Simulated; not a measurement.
# Gaps and forces of random alloy of the tetragonal HfO2 with Si on Hf sites line, x = 0.1875 (96 atoms) up the ladder of functionals, part 3 of 3

Wanted: a ladder of functionals for random alloy of the tetragonal HfO2 with Si on Hf sites line, x = 0.1875 (96 atoms) at one geometry.

Kohn-Sham DFT, PBE, PAW (set soft_2), plane waves.

The cell: 26 Hf, 64 O and 6 Si. The host structure and its lattice constant were typed by rule, without a check against the phase diagram. The Brillouin zone is sampled at Γ only, in a cell whose shortest periodic width is 10 Å. Spin–orbit coupling is left out.

So far. Step 5 (Functional LDA): Forces differ from the reference by 97 meV/Å r.m.s., 9.9 % of their size; the pressure by -14 GPa and the gap by -0.085 eV. Step 6 (Functional PBEsol): Forces differ from the reference by 49 meV/Å r.m.s., 5.0 % of their size; the pressure by -7.6 GPa and the gap by -0.027 eV.

### Step 8. The reference in detail

With the settings judged, the reference run is read for its physics.

Length of the force by element:

| element | coordination | atoms | mean length of the force (eV/Å) | spread | least | most |
| --- | --- | --- | --- | --- | --- | --- |
| Hf | all | 26 | 0.869 | 0.368 | 0.173 | 1.48 |
| O | all | 64 | 1.49 | 1.28 | 0.0828 | 3.67 |
| Si | all | 6 | 0.568 | 0.146 | 0.345 | 0.731 |

Löwdin charges by element (they lack the spilled electrons, 0.034 e an atom on average):

| element | coordination | atoms | mean charge (e) | spread | least | most |
| --- | --- | --- | --- | --- | --- | --- |
| Hf | all | 26 | 1.43 | 0.0075 | 1.42 | 1.45 |
| O | all | 64 | -0.660 | 0.0081 | -0.682 | -0.635 |
| Si | all | 6 | 1.39 | 0.0073 | 1.38 | 1.40 |

Density of states as counts of states in windows of 1 eV (from the Fermi level), total and the larger projections:

```csv
from (eV),to (eV),total,O p,Hf d,Hf f
-14,-11,0.0,0.0,0.0,0.0
-11,-10,299.0,1.2,0.1,297.2
-10,-9,65.0,0.3,0.0,64.6
-9,-8,0.0,0.0,0.0,0.0
-8,-7,5.9,3.0,0.4,0.1
-7,-6,6.1,3.2,0.4,0.1
-6,-5,18.9,12.5,3.6,0.1
-5,-4,64.2,46.3,12.9,0.2
-4,-3,66.8,51.3,9.5,0.3
-3,-2,79.1,65.8,8.2,0.3
-2,-1,60.3,53.3,4.1,0.3
-1,0,81.4,74.5,4.5,0.3
0,1,1.3,1.3,0.0,0.0
1,2,0.0,0.0,0.0,0.0
2,3,8.0,3.0,1.1,0.0
3,4,4.0,1.7,0.5,0.0
4,5,3.1,0.2,2.7,0.0
```

The curve was stored every 0.100 eV, coarse against its broadening of 0.08 eV, so these counts are rough.

With fixed occupations the program's Fermi level is the highest filled level; weight inside the gap is the broadening of levels at its edges.

Between -26 and -14 eV lie 128 more states.

The stored curve holds about 876 of the 1084 electrons; the rest, give or take the few that broadening carries across the Fermi level, lie in deeper levels below its range.

The levels nearest the highest filled one (over half full), pooled over k-points and spins:

```
level less the highest filled one (eV)  occupation
                                -0.146           2
                                -0.114           2
                                -0.103           2
                               -0.0645           2
                               -0.0463           2
                                     0           2
                                  2.44           0
                                  2.50           0
                                  2.67           0
                                  2.78           0
                                  3.20           0
                                  3.32           0
```

Valence density in the ac plane at fractional y = 0.124, with atoms of Hf and Si within 0.2 Å of it. It is the smooth field of the valence electrons, not physical close to the nuclei.

Values in e/Å³, 13 rows by 16 columns, each cell a mean:
```
 0  0  0  0  0  0  0  0  0  0  0  2  3  1  0  0
 0  0  0  0  0  0  0  0  0  0  1 13 22  3  0  0
 0  0  0  0  0  0  0  0  0  0  0  2  4  1  0  0
 1  0  0  0  0  0  0  1  1  0  0  0  0  0  0  1
19  2  0  0  0  0  1 12 19  2  0  0  0  0  1 13
 7  1  0  0  0  0  0  5  8  1  0  0  0  0  0  5
 0  0  0  0  0  0  0  0  0  0  0  0  0  0  0  0
 0  0  1  9 12  1  0  0  0  0  1  9 14  2  0  0
 0  0  1 11 14  2  0  0  0  0  1  9 13  2  0  0
 0  0  0  0  0  0  0  0  0  0  0  0  0  0  0  0
 0  0  0  0  0  0  0  5  8  1  0  0  0  0  0  0
 0  0  0  0  0  0  1 12 19  2  0  0  0  0  0  0
 0  0  0  0  0  0  0  1  1  0  0  0  0  0  0  0
```
Columns run along a (10.0 Å), rows up along c (10.3 Å). Atoms in or near the plane, at fractional coordinates: Hf at (0.25, 0.37), Si at (0.00, 0.12), Si at (0.25, 0.87), Hf at (0.00, 0.63), Hf at (0.75, 0.38), Hf at (0.50, 0.13), Hf at (0.75, 0.87), Hf at (0.50, 0.62).

Electrostatic potential energy in the ac plane at fractional y = 0.124, with atoms of Hf and Si within 0.2 Å of it. With pseudopotentials it is smooth inside the atoms' cores, unlike the true potential.

Ten even steps from '0' (-27 eV) to '9' (19 eV), each cell a mean:
```
9999987778999999998765689999
9999851126999999997410158999
9999720004899999986101027999
9999720005899999986200037999
9999864357999999998532368999
8999998889999889999877789998
5689999999987656899999999875
0158999999973101589999999730
1037999999861010279999998510
0047999999862000379999998620
2478999999985323689999999853
7899999899998777899988999987
9999876678999999998755689999
9999731025899999997300158999
9998510103799999985101037999
9998610003799999986200037999
9999752136899999998532468999
9999987778999889999877899999
7799999999987556899999999987
1379999999973001589999999851
0048999999851010379999999710
0058999999862000379999999720
3579999999985324689999999864
8899999999998778899988999998
```
Columns run along a (10.0 Å; values clipped at the 3rd and 97th percentile), rows up along c (10.3 Å). Atoms in or near the plane, at fractional coordinates: Hf at (0.25, 0.37), Si at (0.00, 0.12), Si at (0.25, 0.87), Hf at (0.00, 0.63), Hf at (0.75, 0.38), Hf at (0.50, 0.13), Hf at (0.75, 0.87), Hf at (0.50, 0.62).

Mean Löwdin charges: Hf +1.43, O -0.66, Si +1.39 e (they miss 0.30 % of the electrons, so they add up to more than the cell's charge).

### Step 9. Local order

These statistics describe the geometry on which the runs were made.

Density 9.35 g/cm³, 10.80 Å³ an atom.

Pair distribution functions g(r), in bins of 0.2 Å:

| r (Å) | total | O-O | O-Hf | O-Si | Hf-Hf | Hf-Si | Si-Si |
| --- | --- | --- | --- | --- | --- | --- | --- |
| 1.90 | 0.11 | 0.00 | 0.25 | 0.28 | 0.00 | 0.00 | 0.00 |
| 2.10 | 2.60 | 0.00 | 5.86 | 5.85 | 0.00 | 0.00 | 0.00 |
| 2.30 | 2.01 | 0.00 | 4.49 | 4.67 | 0.00 | 0.00 | 0.00 |
| 2.50 | 2.40 | 5.28 | 0.17 | 0.00 | 0.00 | 0.00 | 0.00 |
| 2.70 | 0.27 | 0.61 | 0.00 | 0.00 | 0.00 | 0.00 | 0.00 |
| 2.90 | 0.00 | 0.00 | 0.00 | 0.00 | 0.00 | 0.00 | 0.00 |
| 3.10 | 0.04 | 0.10 | 0.00 | 0.00 | 0.00 | 0.00 | 0.00 |
| 3.30 | 1.04 | 2.34 | 0.00 | 0.00 | 0.00 | 0.00 | 0.00 |
| 3.50 | 1.82 | 2.02 | 0.00 | 0.00 | 8.10 | 8.95 | 5.45 |
| 3.70 | 0.44 | 0.03 | 0.00 | 0.00 | 3.80 | 3.82 | 3.48 |
| 3.90 | 0.67 | 1.26 | 0.24 | 0.27 | 0.00 | 0.00 | 0.00 |
| 4.10 | 2.15 | 0.36 | 4.48 | 4.41 | 0.00 | 0.00 | 0.00 |
| 4.30 | 2.15 | 2.02 | 2.79 | 2.86 | 0.00 | 0.00 | 0.00 |
| 4.50 | 0.86 | 0.67 | 1.28 | 1.28 | 0.00 | 0.00 | 0.00 |
| 4.70 | 0.00 | 0.00 | 0.00 | 0.00 | 0.00 | 0.00 | 0.00 |
| 4.90 | 0.23 | 0.36 | 0.00 | 0.00 | 0.64 | 0.64 | 0.00 |
| 5.10 | 0.75 | 1.11 | 0.00 | 0.00 | 2.22 | 2.66 | 1.81 |
| 5.30 | 1.29 | 0.97 | 1.90 | 1.98 | 0.09 | 0.00 | 0.00 |
| 5.50 | 0.93 | 0.49 | 1.61 | 1.54 | 0.00 | 0.00 | 0.00 |
| 5.70 | 1.93 | 2.77 | 1.57 | 1.57 | 0.00 | 0.00 | 0.00 |
| 5.90 | 0.53 | 1.20 | 0.00 | 0.00 | 0.00 | 0.00 | 0.00 |
| 6.10 | 0.81 | 0.56 | 0.00 | 0.00 | 4.92 | 5.22 | 6.05 |
| 6.30 | 1.43 | 2.33 | 0.16 | 0.03 | 3.21 | 2.50 | 3.51 |
| 6.50 | 1.77 | 0.59 | 3.34 | 3.54 | 0.00 | 0.00 | 0.00 |
| 6.70 | 0.32 | 0.00 | 0.73 | 0.67 | 0.00 | 0.00 | 0.00 |
| 6.90 | 0.24 | 0.00 | 0.54 | 0.52 | 0.00 | 0.00 | 0.00 |
| 7.10 | 0.73 | 1.09 | 0.00 | 0.02 | 2.02 | 2.86 | 0.00 |
| 7.30 | 1.88 | 1.39 | 2.64 | 2.66 | 0.84 | 0.86 | 0.00 |

Local excerpt of 11 atoms (numbers count through the whole input) about O54, which bears the longest force; x, y, z are measured from there.

```
atom      x      y      z  distance (Å)  Löwdin charge (e)     Fx     Fy  Fz (eV/Å)
 O54   0.00   0.00   0.00          0.00              -0.65   2.57   2.51      -0.74
Hf73  -1.22  -1.25  -0.98          2.00               1.43  -0.28  -0.18      -0.38
 Si7   1.28   1.27  -1.03          2.08               1.40   0.23  -0.33      -0.35
Hf32   1.26  -1.23   1.57          2.36               1.43  -0.18   0.27      -0.54
Hf50  -1.22   1.27   1.58          2.36               1.44   0.28   0.75      -0.76
 O52  -2.44   0.02   0.53          2.50              -0.68  -0.86  -0.67       0.40
 O65   0.06   0.03  -2.55          2.55              -0.65   2.00  -2.15      -1.17
  O4   2.52   0.04   0.49          2.57              -0.66  -0.50  -0.52       0.31
 O82  -0.01  -2.51   0.55          2.57              -0.65   0.69   0.81      -0.33
 O53   0.02   0.01   2.60          2.60              -0.66   0.01   0.00      -0.08
 O58   0.04   2.57   0.53          2.62              -0.67  -0.42  -0.72      -0.14
```

### Step 10. Outcome

```json
{
  "free energy per atom": "-4677.2199 eV/atom",
  "density": "9.345 g/cm³",
  "pressure": "2.467 GPa",
  "r.m.s. force component": "0.9733 eV/Å",
  "gap (highest filled to lowest empty level)": "2.445 eV",
  "wall time of the 5 DFT runs": "17 min"
}
```

**Reading.** In order of size, the gap is 2.36 eV (LDA), 2.42 eV (PBEsol), 2.44 eV (PBE), 2.98 eV (r2SCAN) and 3.90 eV (HSE06). Among the changes of functional, dispersion, potentials or spin set against this reference, functional HSE06 moves the forces most, by 117 meV/Å r.m.s. (12 %). The gap changes by +1.46 eV with HSE06.

The highest filled and lowest empty levels differ by 2.44 eV at Γ alone; the mesh holds the band edges only if they fold onto it, so the gap at this level can be narrower or closed.

What to keep in mind: The geometry was built by rule, was displaced at random and isn't relaxed at this level: its force components are 0.97 eV/Å r.m.s. The pressure of 2.5 GPa belongs to a cell and atoms that aren't relaxed at this level.

Measured cost of this study's runs, whether or not they are used above (SCF and DOS, Hf13Si3O32, 96 atoms, k-mesh 1×1×1), all on 4 threads of Arm Neoverse V1, shared host:

| level | cutoff | wall time |
| --- | --- | --- |
| PBE | 420 eV | 52 s |
| HSE06 | 420 eV | 13 min |
| r2SCAN | 500 eV | 84 s |
| LDA | 420 eV | 45 s |
| PBEsol | 420 eV | 47 s |

[Logs are printed without paths, hosts, clocks, repeated set-up lines and the standing remarks that a program may print on its own settings, such as how far it seeks lower states.]

[Hosts, paths, dates, database ids (printed as entryN), source tags and the programs' standing remarks are cut or masked in the printed files.]
